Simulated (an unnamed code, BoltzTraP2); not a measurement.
# RbCuF2 (invented, alpha-NaFeO2 type): band edges, effective masses and transport, part 2 of 4

Wanted: the gap, valleys, effective masses and constant-relaxation-time transport of RbCuF2 (invented, alpha-NaFeO2 type).

unnamed code; DFT LDA, scalar-relativistic, plane waves, PAW.

So far, gap on the ground-state mesh (eV): step 2 (a first look on a coarse mesh) 0.184; step 3 (relaxing cell and atoms) 0.263; step 4 (relaxing cell and atoms, k-mesh 12×12×12, smearing width 0.01 eV) 0.274. The relaxed cell has a = 3.495, c = 16.121 Å (conventional setting).

**5. Tighter thresholds**

The runs that follow take small differences, which need a base closer to rest than an ordinary relaxation gives.

File input.yaml:

```yaml
crystal:
  lattice:
    - [1.7475119816, 1.0089266697, 5.3735585219]
    - [-1.7475119816, 1.0089266697, 5.3735585219]
    - [0.0, -2.0178528693, 5.3735586102]
  atoms:
    - { symbol: Rb, position: [1.0, 0.0, 0.0] }
    - { symbol: Cu, position: [0.5, 0.5, 0.5] }
    - { symbol: F, position: [0.2249763021, 0.2249763021, 0.2249763021] }
    - { symbol: F, position: [0.7750236979, 0.7750236979, 0.7750236979] }
kpoints:
  mp_grid: { grid: [12, 12, 12] }
hamiltonian:
  xc: lda
scf:
  occupations: { method: fixed }
output:
  forces: true
  stress: true
  eigenvalues: true
relax:
  adjacent_minimum: "off"
  f_tol: 0.001
  max_steps: 60
  cell: { stress_tol: 0.01 }
```

The run is started by

```bash
dft run input.yaml --threads 2 --pin off --max-ram 5120MiB --backend cpu --events-out ev --progress --plain --runs-dir out
```

Numbers of over 12 decimals in the logs are rounded to 6 here.

What it wrote:

```text
[...]
Crystal: 4 atoms, lattice volume = 56.845 Å³
Basis set: ecut = 420 eV, 1091 PW (Γ), FFT grids on a1−a3, a2−a3, a3
Bands: 26, of which v1, the nominal top of the filled ones, is band 21 counted from 1 (20 counted from 0)
Symmetry: 12 space group operations
[...]
k-points: 189 of 1728
[...]
cell:  # Å, volume = 56.8243 Å³
    - [1.748232, 1.009343, 5.367168]
    - [-1.748232, 1.009343, 5.367168]
    - [0, -2.018685, 5.367168]
  atoms:
    - { symbol: Rb, position: [1.000000, -5.551115123125783e-17, -5.551115123125783e-17] }
    - { symbol: Cu, position: [0.500000, 0.500000, 0.5] }
    - { symbol: F, position: [0.224895, 0.224895, 0.224895] }
    - { symbol: F, position: [0.775105, 0.775105, 0.775105] }
[key lines of the parts left out:]
SCF converged after 7 iterations
Free energy (F): -11314.942343 eV
Fermi energy:    9.285002 eV
P = ⅓ Tr σ = -0.0020 GPa (-0.020 kbar)
```

The job ended after 32 s (2 threads of Arm Neoverse V2, shared host; peak memory 0.5 GiB; 63 s of CPU time).

Step by step:

```
step  energy less that of the first step (eV)  largest force component (eV/Å)  pressure (GPa)  volume (Å³)
   1                                   0.0000                          0.0045           -0.02        56.85
   2                                  -0.0001                          0.0030            0.00        56.83
   3                                  -0.0001                          0.0012           -0.01        56.83
   4                                  -0.0001                          0.0002            0.00        56.82
  5*                                   0.0000                          0.0002            0.00        56.82
```

Relaxation steps marked * repeat the geometry before them on a plane-wave basis chosen anew for their cell, so energy and pressure can jump there.

The run keeps the 12 symmetry operations that it works with, so distortions that break them were not tested.

```
conventional cell, symmetrised  before   after  change
                         a (Å)   3.495   3.496  +0.0 %
                         b (Å)   3.495   3.496  +0.0 %
                         c (Å)  16.121  16.102  -0.1 %
              volume (Å³/atom)   14.21   14.21  -0.0 %
```

The relaxed structure:

```xyz
4
Lattice="1.7482 1.0093 5.3672 -1.7482 1.0093 5.3672 0.0000 -2.0187 5.3672" Properties=species:S:1:pos:R:3 pbc="T T T"
Rb    1.7482    1.0093    5.3672
Cu    0.0000    0.0000    8.0508
F     0.0000    0.0000    3.6212
F     0.0000    0.0000   12.4804
```

Numbers from this step:

```
free energy                         : -11314.9423 eV
pressure                            : -0.002035 GPa
gap on the ground-state mesh        : 0.2761 eV
direct gap on the ground-state mesh : 0.3107 eV
```

The cell shrank by 0.0 % in volume.

**6. Band mesh and path**

Transport needs the bands over the whole zone. They are solved at fixed density on 18×18×18 points, with empty bands.

File input.yaml:

```yaml
crystal:
  lattice:
    - [1.7482322547, 1.0093425194, 5.3671675495]
    - [-1.7482322547, 1.0093425194, 5.3671675495]
    - [0.0, -2.0186845692, 5.3671676379]
  atoms:
    - { symbol: Rb, position: [1.0, 0.0, 0.0] }
    - { symbol: Cu, position: [0.5, 0.5, 0.5] }
    - { symbol: F, position: [0.2248952731, 0.2248952731, 0.2248952731] }
    - { symbol: F, position: [0.7751047269, 0.7751047269, 0.7751047269] }
kpoints:
  mp_grid: { grid: [12, 12, 12] }
  band_path:
    path:
      - [[0.0, 0.0, 0.0], [0.5, 0.5, 0.5], [0.80975596, 0.19024404, 0.5]]
      - [[0.5, -0.19024404, 0.19024404], [0.5, 0.0, 0.0], [0.0, 0.0, 0.0], [0.34512202, -0.34512202, 0.0]]
      - [[0.65487798, 0.0, 0.34512202], [0.5, 0.0, 0.5], [0.0, 0.0, 0.0]]
    npoints: 8
hamiltonian:
  xc: lda
scf:
  occupations: { method: gaussian, width: 0.01 }
  n_extra_bands: 10
output:
  eigenvalues: true
  boltztrap: { nscf_kmesh: [18, 18, 18] }
checkpoint:
  read: start.run
  write: ck
  compress: false
  write_wavefunctions: false
  write_every: 100000
```

What it wrote:

```text
[...]
Crystal: 4 atoms, lattice volume = 56.824 Å³
Basis set: ecut = 420 eV, 1091 PW (Γ), FFT grids on a1−a3, a2−a3, a3
Bands: 31, of which v1, the nominal top of the filled ones, is band 21 counted from 1 (20 counted from 0)
Symmetry: 12 space group operations
[...]
k-points: 189 of 1728
[...]
Stability of the state it starts from, as read at its close in the unpolarized treatment: not read negative (Ritz values of 1 − χ₀K, real part plus size of imaginary part, from 1.0 to 1.1, by its mixing steps under the symmetry group of the SCF that read it)
[...]
SCF iter   3: F=-11314.942343 eV  HF=-11314.942343 eV  |F-HF|=7.35e-10  |Δ(HF+E_count)|=   3.78e-9  Δρ=1.69e-6  dr2=9.27e-10  ethr=1.12e-11  ⟨swp⟩=1.0  Hψ=16275  notcnv=0
SCF 1 converged in 3 iterations: F = -11314.942343 eV  dr2 = 9.27e-10
[...]
NSCF: frozen V_eff on 59 k-points
[...]
SCF converged after 3 iterations
Free energy (F): -11314.942343 eV
[...]
Internal energy: -11314.942343 eV  (E = F + TS)
E sigma→0 (E₀):  -11314.942343 eV
Fermi energy:    9.423179 eV
[...]
--- Band table (eV; the first three rows and the last of 189) ---
  k-point 0: bands = [... 17 lower, 8.2200, 8.2200, 9.2504, 9.2504, 9.5611, 12.9684, 14.4053, 15.9114, ... 6 higher]
  k-point 1: bands = [... 17 lower, 8.2337, 8.2448, 9.2235, 9.2392, 9.7873, 13.1230, 14.1315, 16.0516, ... 6 higher]
  k-point 2: bands = [... 17 lower, 8.2733, 8.3078, 9.1316, 9.2101, 10.4065, 13.2359, 13.9535, 16.2374, ... 6 higher]
  k-point 188: bands = [... 17 lower, 8.2550, 8.2550, 9.2850, 9.2850, 11.1132, 11.5959, 13.4985, 15.8478, ... 6 higher]
```

Elapsed: 21 s, on 2 threads; peak memory 0.67 GiB; 42 s of CPU time.

The electronic bands at the labelled points (eV, zero at the Fermi level of the run; v1 is the highest filled band, c1 the lowest empty one):

```
     point     v4     v3     v2     v1    c1    c2    c3
         Γ  -1.20  -1.20  -0.17  -0.17  0.14  3.54  4.98
   halfway  -1.19  -1.19  -0.16  -0.16  0.64  3.13  4.50
         T  -1.17  -1.17  -0.14  -0.14  1.69  2.17  4.08
   halfway  -1.14  -1.04  -0.45  -0.27  2.30  3.72  5.07
        H2  -1.00  -0.96  -0.53  -0.48  3.57  4.58  6.43
jump to H0  -1.00  -0.96  -0.53  -0.48  3.57  4.58  6.43
   halfway  -1.03  -0.95  -0.55  -0.44  3.23  3.99  5.52
         L  -1.10  -0.93  -0.55  -0.29  2.40  4.01  4.77
   halfway  -1.12  -1.04  -0.42  -0.25  1.79  3.31  5.25
         Γ  -1.20  -1.20  -0.17  -0.17  0.14  3.54  4.98
   halfway  -1.08  -1.03  -0.44  -0.34  2.35  3.54  5.10
        S0  -0.99  -0.96  -0.53  -0.49  3.64  4.48  6.35
jump to S2  -0.99  -0.96  -0.53  -0.49  3.64  4.48  6.35
   halfway  -1.09  -0.94  -0.58  -0.36  2.97  5.10  5.47
         F  -1.15  -0.94  -0.60  -0.31  2.61  4.55  5.73
   halfway  -1.12  -1.05  -0.37  -0.23  1.94  3.73  4.58
         Γ  -1.20  -1.20  -0.17  -0.17  0.14  3.54  4.98
```

The electronic bands as a text plot (rows in eV, shown from -5.4 to 4.1 only; labels by their first letter):

```
    3.9 |     +   ++    +++++++    +++   +++    ++        +++++
    3.5 |++            +  +    +  +   +++   ++++  ++           ++
    3.1 |  ++    +   ++         ++            +     +
    2.7 |       +   +      ++   +                    +++++
    2.3 |    +++  ++         +++ +          ++            +
    1.9 |      +++                +                        ++
    1.5 |    ++                            +
    1.1 |                          +                         +
    0.7 |  ++                       ++   ++                   +
    0.3 |++                           + +                      +
   -0.1 |*********                *****+***                *****+
   -0.5 |       ********************       *******************
   -0.8 |         *****************         ***************
   -1.2 |********************************************************
   -1.6 |                                           *****
   -2.0 |
   -2.4 |
   -2.8 |
   -3.2 |
   -3.6 |
   -4.0 |
   -4.4 |
   -4.8 |**      *****        **   ********                   ***
   -5.2 |  ******     ********  ***        *******************
         Γ    T       H|H     L        Γ         S|S   F        Γ
```

On this path the gap is indirect, 0.28 eV, with the valence top at T and the conduction bottom at Γ. The least direct gap is 0.31 eV.

**7. Curvature at the band edges**

Central differences along 13 directions give the curvature at each extremum. Two step lengths are used, which the caption names.

input.yaml, the sections that differ from step 6:

```yaml
kpoints:
  mp_grid: { grid: [12, 12, 12] }
output:
  eigenvalues: true
  eigenstates:
    kpoints:
      - [0.0, 0.0, 0.0]
      - [0.002225918, -0.002225918, 0.0]
      - [0.001285135, 0.001285135, -0.002570269]
      - [0.00683369, 0.00683369, 0.00683369]
      - [0.00248269, -0.000665234, -0.001817455]
      - [0.000665234, -0.00248269, 0.001817455]
      - [0.006406111, 0.003258186, 0.004832149]
      - [-0.003258186, -0.006406111, -0.004832149]
      [... 98 more points cut here ...]
# crystal, hamiltonian, scf, checkpoint: as in step 6
```

What it wrote:

```text
[...]
Crystal: 4 atoms, lattice volume = 56.824 Å³
Basis set: ecut = 420 eV, 1091 PW (Γ), FFT grids on a1−a3, a2−a3, a3
Bands: 31, of which v1, the nominal top of the filled ones, is band 21 counted from 1 (20 counted from 0)
Symmetry: 12 space group operations
[...]
k-points: 189 of 1728
[...]
SCF iter   3: F=-11314.942343 eV  HF=-11314.942343 eV  |F-HF|=7.35e-10  |Δ(HF+E_count)|=   3.78e-9  Δρ=1.69e-6  dr2=9.27e-10  ethr=1.12e-11  ⟨swp⟩=1.0  Hψ=16275  notcnv=0
SCF 1 converged in 3 iterations: F = -11314.942343 eV  dr2 = 9.27e-10
[...]
SCF converged after 3 iterations
Free energy (F): -11314.942343 eV
[...]
Internal energy: -11314.942343 eV  (E = F + TS)
E sigma→0 (E₀):  -11314.942343 eV
Fermi energy:    9.423179 eV
[...]
--- Band table (eV; the first three rows and the last of 189) ---
  k-point 0: bands = [... 17 lower, 8.2200, 8.2200, 9.2504, 9.2504, 9.5611, 12.9684, 14.4053, 15.9114, ... 6 higher]
  k-point 1: bands = [... 17 lower, 8.2337, 8.2448, 9.2235, 9.2392, 9.7873, 13.1230, 14.1315, 16.0516, ... 6 higher]
  k-point 2: bands = [... 17 lower, 8.2733, 8.3078, 9.1316, 9.2101, 10.4065, 13.2359, 13.9535, 16.2374, ... 6 higher]
  k-point 188: bands = [... 17 lower, 8.2550, 8.2550, 9.2850, 9.2850, 11.1132, 11.5959, 13.4985, 15.8478, ... 6 higher]
```

Run time: 8.6 s. Hardware: 2 threads; peak memory 0.49 GiB; 17 s of CPU time.

This step gave:

```yaml
gap: 0.2761 eV
least_direct_gap_at_the_extrema: 0.3107 eV
```

Principal masses from central differences at 0.008 and 0.03 1/Å; none where several bands meet, where no mass tensor could be fitted or where the gap at the point is too small for a parabola. Band extrema:

```
      band  point    k1    k2    k3  valleys in the zone  degeneracy  E - E_VBM (eV)  direct gap there (eV)  m1 (m_e)  m2 (m_e)  m3 (m_e)  DOS mass of one valley (m_e)  conductivity mass (m_e)  non-parabolicity (1/eV)
conduction      Γ     0     0     0                    1           1          0.2761                 0.3107     0.521     0.522     0.649                         0.561                    0.558                        -
   valence      T  -0.5  -0.5  -0.5                    1           2               0                  1.828         -         -         -                             -                        -                        -
```

Cartesian directions of the cell. Directional masses, by row:

```
      band  point  branch from the edge  offset from the edge (eV)  m along 100 (m_e)  m along 010 (m_e)  m along 001 (m_e)  m along 110 (m_e)  m along 101 (m_e)  m along 011 (m_e)  m along 111 (m_e)
conduction      Γ                     1                          0              0.522              0.521               0.65              0.521              0.578              0.578              0.558
   valence      T                     1                          0               6.18               6.17               15.2               6.17               9.51               6.21               10.4
   valence      T                     2                          0               1.55               1.55               15.2               1.55               2.74               3.23               2.05
```

The band alignment (eV, zero at the valence-band maximum):

```
              energy (eV)
conduction Γ         0.28
   valence T         0.00
   valence T         0.00
```

The refined gap is 0.276 eV, within a few meV of the value on the ground-state mesh.

(Part 2 of 4 ends here.)

[Launcher and loader lines and one remark on files are left out of these logs.]

[Logs are printed without paths, hosts, clocks, repeated set-up lines and the standing remarks that a program may print on its own settings, such as how far it seeks lower states.]

[Hosts, paths, dates, database ids (printed as entryN), source tags and the programs' standing remarks are cut or masked in the printed files.]
